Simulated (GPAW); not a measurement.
# KCl (honeycomb monolayer): G0W0 on several meshes in GPAW

How does the mesh move the gap of KCl (honeycomb monolayer)?

Calculated with GPAW 26.7.0; PBE and many-body steps on it, plane waves.

## (1) Starting point

The cell holds 2 atoms: 1 K and 1 Cl. Cell: a = 5.159 Å, b = 5.159 Å, c = 11.400 Å, α = 90.0°, β = 90.0°, γ = 120.0°. Vacuum lies along c.

Structure file:

```xyz
2
Lattice="5.1593 0.0000 0.0000 -2.5796 4.4681 0.0000 0.0000 0.0000 11.4000" Properties=species:S:1:pos:R:3
K     0.0000    2.9787    5.6963
Cl    2.5796    1.4894    5.7036
```

The structure was relaxed with PBE. The runs that relaxed it are not among those shown.

## (2) Empty states on the mesh, 6×6×1 mesh, 436 bands

This step: GPAW 26.7.0; DFT, PBE, plane waves, PAW.

The sums over transitions need many empty states on a uniform mesh; this step solves for them.

File run.py:

```python
import json
import numpy as np
from gpaw.mpi import world
from gpaw import GPAW

calc = GPAW('gs.gpw').fixed_density(kpts={'size': (6, 6, 1), 'gamma': True},
    parallel={'domain': 1, 'band': 1},
    txt='nscf.txt')
calc.diagonalize_full_hamiltonian(nbands=436)
calc.write('full.gpw', mode='all')
res = {}
kpts = calc.get_ibz_k_points()
res['kpts'] = kpts
res['eigenvalues'] = [calc.get_eigenvalues(kpt=k) for k in range(len(kpts))]
res['n_electrons'] = calc.get_number_of_electrons()

if world.rank == 0:
    with open('result.json', 'w') as f:
        json.dump(res, f, default=lambda x: x.tolist())
```

On the command line:

```bash
mpirun -n 4 gpaw python run.py
```

Numbers of over 12 decimals in the logs are rounded to 6 here.

Output:

```text
Diagonalizing LCAO Hamiltonian
Converting LCAO to pw mode
convergence criteria:
- Maximum integral of absolute [eigenst]ate change: 4e-08 eV^2 / valence electron
maximum number of iterations: 100

SCF iterations
|iter     |     time |      energy | eigst |  dens |
|iter:   1|  |             | +1.67 |       |
|iter:   2|  |             | +0.61 |       |
|iter:   3|  |             | -0.26 |       |
[...]
|iter:  17|  |             | -7.07 |       |
|iter:  18|  |             | -7.29 |       |
|iter:  19|  |             | -7.40c|       |
SCF steps: 19
  __  _  _
 | _ |_)|_||  |
 |__||  | ||/\| - 26.7.0

Input parameters:
  mode=PW(ecut=450.000000),
  convergence={'density': 1e-06, 'bands': -3},
  gpts=array([27, 27, 56]),
  kpts=MonkhorstPack(size=(6, 6, 1), gamma=True),
  maxiter=100,
  nbands=15,
  occupations=Occupations(name='fermi-dirac', width=0.001, fixmagmom=False),
  parallel={'domain': 1, 'band': 1},
  xc=XC(name='PBE')
Matrix size: 5709x5709
# Writing to full.gpw (mode='all')
  [... matrices ...]

timing:  # [seconds]
  Total: 374.991  # ━━━━━━━━━━━━━━━━━━━━━━━━━━━━━━━━━━━━━━━━━━━━━━━━━━━━━━━━━
```

Wall time 6.4 min (4 MPI ranks of Arm Neoverse V1, shared host); peak memory 10 GiB; 26 min of CPU time.

Numbers from this step:

* gap: 4.729 eV
* k of the valence top: 0.3333, 0.3333, 0
* k of the conduction bottom: 0, 0, 0
* least direct gap: 4.746 eV
* k points computed: 7
* lowest point of the top converged band, above the valence top: 82.8409 eV

On this mesh the gap is 4.729 eV.

## (3) 6×6×1

G0W0 replaces the xc potential by the self-energy, built once from these orbitals. Only a window of levels is corrected, while the sums run over the empty bands that the input names.

This step: G0W0 on PBE, plane waves, PAW.

File run.py:

```python
import json
import numpy as np
from gpaw.mpi import world
from gpaw.response.g0w0 import G0W0

gw = G0W0('full.gpw',
    filename='gw',
    kpts=[0, 4],
    bands=(6, 10),
    ecut=48,
    nbands=198,
    truncation='2D',
    integrate_gamma='sphere',
    q0_correction=True,
    frequencies={'type': 'nonlinear', 'domega0': 0.15, 'omega2': 15.0},
    eta=0.1,
    nblocksmax=True)
gw.calculate()
res = {mode: {k: v for k, v in r.items() if k != 'sigma_eskwn'}
       for mode, r in gw.all_results.items()}

if world.rank == 0:
    with open('result.json', 'w') as f:
        json.dump(res, f, default=lambda x: x.tolist())
```

On the command line:

```bash
mpirun -n 4 gpaw python run.py
```

Output:

```text
Using integrator: PointIntegrator
NonLinearFrequencyDescriptor(from 0.000 to 79.704 eV, 167 points)
Nonperiodic BCs:  [False False  True]
Using integrator: PointIntegrator
NonLinearFrequencyDescriptor(from 0.000 to 79.704 eV, 167 points)
Nonperiodic BCs:  [False False  True]
Applying analytical 2D correction to W:
    Evaluating Gamma point contribution to W on a 15x15x1 grid
  ___  _ _ _
 |   || | | |
 | | || | | |
 |__ ||_____|
 |___|

BZ k-points: Symmetries present (total): 6

  [... matrices ...]
36 k-points: 6 x 6 x 1 Monkhorst-Pack grid + [1/12,1/12,0.000000]
7 k-points in the irreducible part of the Brillouin zone
       k-points in crystal coordinates                weights
   0:     0.00000000    0.00000000    0.00000000          1/36
   1:     0.16666667    0.00000000    0.00000000          6/36
   2:     0.33333333   -0.16666667    0.00000000          6/36
   3:     0.33333333    0.00000000    0.00000000          6/36
   4:     0.33333333    0.33333333    0.00000000          2/36
   5:     0.50000000    0.33333333    0.00000000         12/36
   6:     0.50000000    0.50000000    0.00000000          3/36

Distributing spins, k-points and bands (1 x 2 x 4) over 1 process
Number of blocks: 4

Quasi particle states:
k-points (IBZ indices): [0, 4]
Band range: (6, 10)
  [... matrices ...]
Computational parameters:
Plane wave cut-off: 48 eV
Number of bands: 198
Coulomb cutoff: 2D
Broadening: 0.1 eV

fxc modes: GW
Kernel: RPA
Using full-frequency real axis integration
Summing all q:

Calculating screened Coulomb potential
2D Coulomb truncation
NonLinearFrequencyDescriptor(from 0.000 to 79.704 eV, 167 points)
Removing empty qpoint cache files...

Calculating chi0 body with:
    Ground state adapter containing:
    Number of spins: 1
    Number of kpoints: 36
    Number of irreducible kpoints: 7
    Number of completely occupied states: 8
    Number of partially occupied states: 8
    Occupied states memory: 4.9833984375 M / cpu

    Linear response parametrization:
    q_c: [1.3877787807814457e-17, 1.3877787807814457e-17, 0.0]
    Number of frequency points: 167
    Planewave cutoff: 48.0
    Number of bands: 198
    Number of planewaves: 175
    Broadening (eta): 0.1
    comm.size: 4
    kncomm.size: 1
    blockcomm.size: 4

    Memory estimate of potentially large arrays:
        chi0_wGG: 19.509792 M / cpu
Integrating chi0 body.

Symmetries of q_c:
    Direct symmetries (Uq -> q): 6
    Indirect symmetries (TUq -> q): 6
In total 12 allowed symmetries.

  [... matrices ...]
7 groups of equivalent kpoints. 80.555556% reduction.

Integral kind: spectral function
Integrating chi0 head and wings.

Symmetries of q_c:
    Direct symmetries (Uq -> q): 6
    Indirect symmetries (TUq -> q): 6
In total 12 allowed symmetries.

  [... matrices ...]
7 groups of equivalent kpoints. 80.555556% reduction.

Integral kind: spectral function wings

Calculating chi0 body with:
    Ground state adapter containing:
    Number of spins: 1
    Number of kpoints: 36
    Number of irreducible kpoints: 7
    Number of completely occupied states: 8
    Number of partially occupied states: 8
[... the further q-points ...]

Results:
f:      Occupation numbers
eps:     KS-eigenvalues [eV]
vxc:     KS vxc [eV]
exx:     Exact exchange [eV]
sigma:   Self-energies [eV]
dsigma:  Self-energy derivatives
Z:       Renormalization factors
qp:      QP-energies [eV]

k-point 0 (0): (0.000, 0.000, 0.000)                GW
band       f     eps     vxc     exx   sigma  dsigma       Z      qp
                                                                   GW
   6   1.000  -4.934 -15.642 -20.144   1.533  -0.208   0.828  -7.391
   7   1.000  -4.756 -15.052 -19.612   1.493  -0.206   0.829  -7.299
   8   0.000  -0.011  -3.792  -1.444  -1.114  -0.069   0.935   1.143
   9   0.000   1.413  -3.062  -1.278  -0.736  -0.061   0.942   2.401

k-point 1 (4): (0.333, 0.333, 0.000)                GW
band       f     eps     vxc     exx   sigma  dsigma       Z      qp
                                                                   GW
   6   1.000  -4.889 -15.648 -20.169   1.522  -0.197   0.836  -7.395
   7   1.000  -4.740 -15.182 -19.741   1.507  -0.200   0.833  -7.284
   8   0.000   2.043  -5.674  -2.512  -1.357  -0.096   0.912   3.688
   9   0.000   2.297  -4.638  -1.807  -1.164  -0.083   0.924   3.836
```

It took 1.8 min on 4 MPI ranks; peak memory 1.9 GiB.

This step gave:

| Item | Value |
| --- | --- |
| G0W0 gap on the points computed | 8.427 eV |
| least direct G0W0 gap on the computed points | 8.442 eV |
| Z at the valence top | 0.8335 |
| Z at the conduction bottom | 0.9351 |
| starting gap on the mesh | 4.729 eV |
| k of the valence top | 0.3333, 0.3333, 0 |
| k of the conduction bottom | 0, 0, 0 |

The gap on the mesh goes from 4.73 eV to 8.43 eV, a correction of +3.70 eV.

## (4) Empty states on the mesh, 3×3×1 mesh, 208 bands

This step: DFT, PBE, plane waves, PAW.

File run.py:

```python
import json
import numpy as np
from gpaw.mpi import world
from gpaw import GPAW

calc = GPAW('gs.gpw').fixed_density(kpts={'size': (3, 3, 1), 'gamma': True},
    nbands=242,
    convergence={'bands': 208},
    txt='nscf.txt')
calc.write('full.gpw', mode='all')
res = {}
kpts = calc.get_ibz_k_points()
res['kpts'] = kpts
res['eigenvalues'] = [calc.get_eigenvalues(kpt=k) for k in range(len(kpts))]
res['n_electrons'] = calc.get_number_of_electrons()

if world.rank == 0:
    with open('result.json', 'w') as f:
        json.dump(res, f, default=lambda x: x.tolist())
```

On the command line:

```bash
mpirun -n 4 gpaw python run.py
```

Output:

```text
Diagonalizing LCAO Hamiltonian
Converting LCAO to pw mode
convergence criteria:
- Maximum integral of absolute [eigenst]ate change: 4e-08 eV^2 / valence electron
maximum number of iterations: 100

SCF iterations
|iter     |     time |      energy | eigst |  dens |
|iter:   1|  |             | +4.53 |       |
|iter:   2|  |             | +3.31 |       |
|iter:   3|  |             | +2.20 |       |
[...]
|iter:  14|  |             | -6.84 |       |
|iter:  15|  |             | -7.15 |       |
|iter:  16|  |             | -7.61c|       |
SCF steps: 16
  __  _  _
 | _ |_)|_||  |
 |__||  | ||/\| - 26.7.0

Input parameters:
  mode=PW(ecut=450.000000),
  convergence={'bands': 208},
  gpts=array([27, 27, 56]),
  kpts=MonkhorstPack(size=(3, 3, 1), gamma=True),
  maxiter=100,
  nbands=242,
  occupations=Occupations(name='fermi-dirac', width=0.001, fixmagmom=False),
  parallel={},
  xc=XC(name='PBE')
# Writing to full.gpw (mode='all')
  [... matrices ...]

timing:  # [seconds]
  Total: 0.082  # ━━━━━━━━━━━━━━━━━━━━━━━━━━━━━━━━━━━━━━━━━━━━━━━━━━━━━━━━━━━
```

The job ended after 51 s (4 MPI ranks; peak memory 0.83 GiB).

Numbers from this step:

```
gap                                                           : 4.729 eV
k of the valence top                                          : 0.3333, 0.3333, 0
k of the conduction bottom                                    : 0, 0, 0
least direct gap                                              : 4.746 eV
k points computed                                             : 3
lowest point of the top converged band, above the valence top : 50.7115 eV
```

On this mesh the gap is 4.729 eV.

## (5) 3×3×1

This step: G0W0 on PBE, plane waves, PAW.

File run.py:

```python
import json
import numpy as np
from gpaw.mpi import world
from gpaw.response.g0w0 import G0W0

gw = G0W0('full.gpw',
    filename='gw',
    kpts=[0, 2],
    bands=(6, 10),
    ecut=48,
    nbands=198,
    truncation='2D',
    integrate_gamma='sphere',
    q0_correction=True,
    frequencies={'type': 'nonlinear', 'domega0': 0.15, 'omega2': 15.0},
    eta=0.1,
    nblocksmax=True)
gw.calculate()
res = {mode: {k: v for k, v in r.items() if k != 'sigma_eskwn'}
       for mode, r in gw.all_results.items()}

if world.rank == 0:
    with open('result.json', 'w') as f:
        json.dump(res, f, default=lambda x: x.tolist())
```

On the command line:

```bash
mpirun -n 4 gpaw python run.py
```

Output:

```text
Using integrator: PointIntegrator
NonLinearFrequencyDescriptor(from 0.000 to 79.704 eV, 167 points)
Nonperiodic BCs:  [False False  True]
Using integrator: PointIntegrator
NonLinearFrequencyDescriptor(from 0.000 to 79.704 eV, 167 points)
Nonperiodic BCs:  [False False  True]
Applying analytical 2D correction to W:
    Evaluating Gamma point contribution to W on a 27x27x1 grid
  ___  _ _ _
 |   || | | |
 | | || | | |
 |__ ||_____|
 |___|

BZ k-points: Symmetries present (total): 6

  [... matrices ...]
9 k-points: 3 x 3 x 1 Monkhorst-Pack grid
3 k-points in the irreducible part of the Brillouin zone
       k-points in crystal coordinates                weights
   0:     0.00000000    0.00000000    0.00000000          1/9
   1:     0.33333333    0.00000000    0.00000000          6/9
   2:     0.33333333    0.33333333    0.00000000          2/9

Distributing spins, k-points and bands (1 x 2 x 4) over 1 process
Number of blocks: 4

Quasi particle states:
k-points (IBZ indices): [0, 2]
Band range: (6, 10)
  [... matrices ...]
Computational parameters:
Plane wave cut-off: 48 eV
Number of bands: 198
Coulomb cutoff: 2D
Broadening: 0.1 eV

fxc modes: GW
Kernel: RPA
Using full-frequency real axis integration
Summing all q:

Calculating screened Coulomb potential
2D Coulomb truncation
NonLinearFrequencyDescriptor(from 0.000 to 79.704 eV, 167 points)
Removing empty qpoint cache files...

Calculating chi0 body with:
    Ground state adapter containing:
    Number of spins: 1
    Number of kpoints: 9
    Number of irreducible kpoints: 3
    Number of completely occupied states: 8
    Number of partially occupied states: 8
    Occupied states memory: 4.9833984375 M / cpu

    Linear response parametrization:
    q_c: [0.0, 0.0, 0.0]
    Number of frequency points: 167
    Planewave cutoff: 48.0
    Number of bands: 198
    Number of planewaves: 175
    Broadening (eta): 0.1
    comm.size: 4
    kncomm.size: 1
    blockcomm.size: 4

    Memory estimate of potentially large arrays:
        chi0_wGG: 19.509792 M / cpu
Integrating chi0 body.

Symmetries of q_c:
    Direct symmetries (Uq -> q): 6
    Indirect symmetries (TUq -> q): 6
In total 12 allowed symmetries.

  [... matrices ...]
3 groups of equivalent kpoints. 66.666667% reduction.

Integral kind: spectral function
Integrating chi0 head and wings.

Symmetries of q_c:
    Direct symmetries (Uq -> q): 6
    Indirect symmetries (TUq -> q): 6
In total 12 allowed symmetries.

  [... matrices ...]
3 groups of equivalent kpoints. 66.666667% reduction.

Integral kind: spectral function wings

Calculating chi0 body with:
    Ground state adapter containing:
    Number of spins: 1
    Number of kpoints: 9
    Number of irreducible kpoints: 3
    Number of completely occupied states: 8
    Number of partially occupied states: 8
    Occupied states memory: 4.9833984375 M / cpu

[... the further q-points ...]

Results:
f:      Occupation numbers
eps:     KS-eigenvalues [eV]
vxc:     KS vxc [eV]
exx:     Exact exchange [eV]
sigma:   Self-energies [eV]
dsigma:  Self-energy derivatives
Z:       Renormalization factors
qp:      QP-energies [eV]

k-point 0 (0): (0.000, 0.000, 0.000)                GW
band       f     eps     vxc     exx   sigma  dsigma       Z      qp
                                                                   GW
   6   1.000  -4.934 -15.642 -20.147   1.515  -0.185   0.844  -7.458
   7   1.000  -4.756 -15.052 -19.612   1.475  -0.265   0.791  -7.196
   8   0.000  -0.011  -3.792  -1.441  -1.157  -0.079   0.927   1.095
[...]
k-point 1 (2): (0.333, 0.333, 0.000)                GW
band       f     eps     vxc     exx   sigma  dsigma       Z      qp
                                                                   GW
[...]
8   0.000   2.043  -5.674  -2.513  -1.366  -0.082   0.924   3.701
   9   0.000   2.297  -4.638  -1.808  -1.214  -0.084   0.923   3.788
```

The job ended after 27 s (4 MPI ranks; peak memory 1.8 GiB; 1.8 min of CPU time).

This step gave:

```
G0W0 gap on the points computed              : 8.287 eV
least direct G0W0 gap on the computed points : 8.291 eV
Z at the valence top                         : 0.7986
Z at the conduction bottom                   : 0.9266
starting gap on the mesh                     : 4.729 eV
k of the valence top                         : 0.3333, 0.3333, 0
k of the conduction bottom                   : 0, 0, 0
```

Against G0W0 in GPAW (6×6×1 mesh, 198 bands, screening to 48 eV, full frequency, Hilbert transform), the gap moves by −0.140 eV.

## (6) Side by side

Times are wall times on 4 MPI ranks of Arm Neoverse V1, shared host, good to a factor of about two.

```tsv
run	mesh	bands	screening cutoff (eV)	DFT gap (eV)	gap on the mesh (eV)	direct (eV)	time
6×6×1	6×6×1	198	48	4.729	8.427	8.442	1.8 min
3×3×1	3×3×1	198	48	4.729	8.287	8.291	27 s
```

## (7) What came out

- 6×6×1: 8.427 eV
- 3×3×1: 8.287 eV
- known limits: not at the basis limit

In words: 3×3×1: −0.140 eV against 6×6×1. Bands and cutoff are finite, so the gap is not at the basis limit. The miss can reach some tenths of an eV and take either sign; the mesh is an error of its own. These stock PAW sets were not made for GW. In the G0W0 runs levels were corrected at 2 k points alone, so a gap called «on the mesh» is the least over those, and an edge elsewhere would be missed.

[Paths, hosts, dates, memory and timing lines, banners, echoed tables and standing remarks are left out of the program output.]

[Logs are printed without paths, hosts, clocks, repeated set-up lines and the standing remarks that a program may print on its own settings, such as how far it seeks lower states.]

[Runs of the session that timed out or met a known fault of the program may be left out.]

[Hosts, paths, dates, database ids (printed as entryN), source tags and the programs' standing remarks are cut or masked in the printed files.]
